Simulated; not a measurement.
# Simulated STM of Mo2NOS MXene, 2 layers, AA, part 2 of 2

What would an STM show on Mo2NOS MXene, 2 layers, AA at several biases?

Plane-wave DFT, LDA, built-in PAW (the session's first sound run).

So far. Step 2 (Relaxation): The lattice constant a goes from 2.953 to 2.920 Å.

## (3) Band densities for the images (continued)

Band density in the ca plane at fractional y = 0.333, with atoms of Mo and O within 0.2 Å of it.

Ten steps, logarithmic in the rise over the least value, from '0' (0.00 Å⁻³) to '9' (0.63 Å⁻³), each cell a mean:
```
00000000000000001234567788754455544553223455
00000000000000001122467899874334347886311234
00000000000000000112358999974333259997311124
00000000000000001123467899864344347885312235
00000000000000001234566788654456544543223456
00000000000000012356666666544556775321124566
00000000000000012356665555445555876321124566
00000000000000012345666666544556765321124566
```
Columns run along c (16.0 Å, from fractional 0.04 to 0.56 of the cell), rows up along a (2.9 Å). Atoms in or near the plane, at fractional coordinates: Mo at (0.33, 0.67), O at (0.46, 0.67).

By hand: a state at energy E under a flat barrier decays with κ = 0.512 √(barrier in eV) Å⁻¹. For the window at +1.2 V the mean barrier is 6.52 − (+0.60) = 5.92 eV, so κ = 1.25 Å⁻¹ for states at the zone centre; the fit gives 1.32 Å⁻¹. It is larger, as for states with momentum along the surface, which decay faster.

Over the biases and setpoints the corrugation runs from 0.020 to 0.20 Å.

## (4) A changed input

A run with a changed input: it repeats the earlier run that gave the images with kpoints.mp_grid.grid from [24, 24, 1] to [6, 6, 1]; its output block differs too.

File input.yaml:

```yaml
crystal:
  lattice:
    - [2.9197107173, 0.0, 0.0]
    - [-1.4598553586, 2.5285436529, 0.0]
    - [0.0, 0.0, 30.7360363923]
  atoms:
    - { symbol: S, position: [0.3333333333, 0.6666666667, 0.2765483451] }
    - { symbol: Mo, position: [0.6666666667, 0.3333333333, 0.329899126] }
    - { symbol: "N", position: [0.0, 0.0, 0.3762228649] }
    - { symbol: Mo, position: [0.3333333333, 0.6666666667, 0.4181615307] }
    - { symbol: O, position: [0.6666666667, 0.3333333333, 0.4555904273] }
    - { symbol: S, position: [0.3333333333, 0.6666666667, 0.5450293897] }
    - { symbol: Mo, position: [0.6666666667, 0.3333333333, 0.5984802661] }
    - { symbol: "N", position: [0.0, 0.0, 0.6447587269] }
    - { symbol: Mo, position: [0.3333333333, 0.6666666667, 0.6867635335] }
    - { symbol: O, position: [0.6666666667, 0.3333333333, 0.7234516549] }
kpoints:
  mp_grid: { grid: [6, 6, 1] }
hamiltonian:
  xc: lda
scf:
  occupations: { method: fermi_dirac, width: 0.05 }
  convergence: { dr2_threshold: 1.0e-09 }
  n_extra_bands: 18
efield:
  axis: 3
  dipole_correction: true
  ramp_position: 0.97
  ramp_width: 0.06
output:
  band_densities: [{ e_range: [-2.0, 0] }, { e_range: [0, 2.0] }]
  write_potential: true
  write_density: true
  volumetric_format: npy
```

Run with:

```bash
> dft run input.yaml --threads 4 --pin off --max-ram 6144MiB --backend cpu --events-out ev --progress --plain --runs-dir out
```

Elapsed: 3.4 s, on 4 threads of Arm Neoverse V2, shared host; peak memory 0.68 GiB; 13 s of CPU time.

```csv
quantity,this run,earlier run,difference
"work function, upper face (eV)",6.600,6.525,0.076
"work function, lower face (eV)",5.178,5.272,-0.094
dipole along the normal (e·Å),-0.05803,-0.05110,-0.0069
decay constant at -2 V (Å⁻¹),1.480,1.483,-0.0026
"corrugation at -2 V, setpoint from 3 Å (Å)",0.2000,0.1964,0.0036
decay constant at +2 V (Å⁻¹),1.325,1.326,-0.0012
"corrugation at +2 V, setpoint from 3 Å (Å)",0.2066,0.1900,0.017
```

What moves beyond 0.01 in its unit (for the dipole 0.5 % and 5e-5 e·Å, for corrugations under 0.1 Å a tenth of their size): dipole along the normal (-0.00693 e·Å), work function, lower face (-0.0941 eV), work function, upper face (+0.0758 eV) and corrugation at +2 V, setpoint from 3 Å (+0.0166 Å).

The change shows in the results, which are not taken further.

## (5) The same run with other settings

Another changed input: it repeats the earlier run that gave the images with efield.dipole_correction from true to false and efield.amplitude to 0.05; its output block differs too.

input.yaml: that of step 4 with these lines changed.

```diff
@@ -17,3 +17,3 @@
 kpoints:
-  mp_grid: { grid: [6, 6, 1] }
+  mp_grid: { grid: [24, 24, 1] }
 hamiltonian:
@@ -26,5 +26,6 @@
   axis: 3
-  dipole_correction: true
+  dipole_correction: false
   ramp_position: 0.97
   ramp_width: 0.06
+  amplitude: 0.05
 output:
```

Wall time 29 s (4 threads); peak memory 1.3 GiB; 1.9 min of CPU time.

```csv
quantity,this run,earlier run,difference
dipole along the normal (e·Å),-0.03961,-0.05110,0.011
decay constant at -2 V (Å⁻¹),1.489,1.483,0.0066
"corrugation at -2 V, setpoint from 3 Å (Å)",0.1966,0.1964,1.6e-4
decay constant at +2 V (Å⁻¹),1.334,1.326,0.0078
"corrugation at +2 V, setpoint from 3 Å (Å)",0.1902,0.1900,2.5e-4
```

The applied field differs between the two, so the dipoles differ in any case.

With the dipole correction off, the periodic images add a field of their own to the typed one.

These numbers are not those of the isolated slab.

## (6) Outcome

```yaml
work_function: 6.52 eV
filled_states_sample_bias_minus_1p2_v_setpoint_the_mean_density_at_3_a: corrugation 0.18 Å, highest over O
filled_states_sample_bias_minus_1p2_v_setpoint_the_mean_density_at_4p5_a: corrugation 0.046 Å, highest over O
filled_states_sample_bias_minus_2_v_setpoint_the_mean_density_at_3_a: corrugation 0.20 Å, highest over O
filled_states_sample_bias_minus_2_v_setpoint_the_mean_density_at_4p5_a: corrugation 0.050 Å, highest over O
filled_states_sample_bias_minus_2p8_v_setpoint_the_mean_density_at_3_a: corrugation 0.20 Å, highest over O
filled_states_sample_bias_minus_2p8_v_setpoint_the_mean_density_at_4p5_a: corrugation 0.050 Å, highest over O
empty_states_sample_bias_plus_1p2_v_setpoint_the_mean_density_at_3_a: corrugation 0.19 Å, highest over O
empty_states_sample_bias_plus_1p2_v_setpoint_the_mean_density_at_4p5_a: corrugation 0.039 Å, highest over O
empty_states_sample_bias_plus_2_v_setpoint_the_mean_density_at_3_a: corrugation 0.19 Å, highest over O
empty_states_sample_bias_plus_2_v_setpoint_the_mean_density_at_4p5_a: corrugation 0.042 Å, highest over O
empty_states_sample_bias_plus_2p8_v_setpoint_the_mean_density_at_3_a: corrugation 0.12 Å, highest over O
empty_states_sample_bias_plus_2p8_v_setpoint_the_mean_density_at_4p5_a: corrugation 0.020 Å, highest over O
```

**Reading.** The bright spots lie over O in the filled states and over O in the empty states, with corrugations from 0.020 to 0.20 Å. Between 3 and 5 Å the density falls as exp(−2κz) with κ from 1.20 to 1.49 Å⁻¹, so the current drops by a factor of 11 to 20 per ångström. The Tersoff-Hamann model takes an s-wave tip and leaves out forces between tip and sample. The first relaxation ran with spin and lost its moment, and the later runs have none; other magnetic states were not tried. Spin-orbit coupling is left out, which matters for the bands of elements this heavy. The MXene's terminations sit over the metal atoms of its far layer; the site over carbon or nitrogen, which some compounds prefer, was not run.

[Logs are printed without paths, hosts, clocks, repeated set-up lines and the standing remarks that a program may print on its own settings, such as how far it seeks lower states.]

[Hosts, paths, dates, database ids (printed as entryN), source tags and the programs' standing remarks are cut or masked in the printed files.]
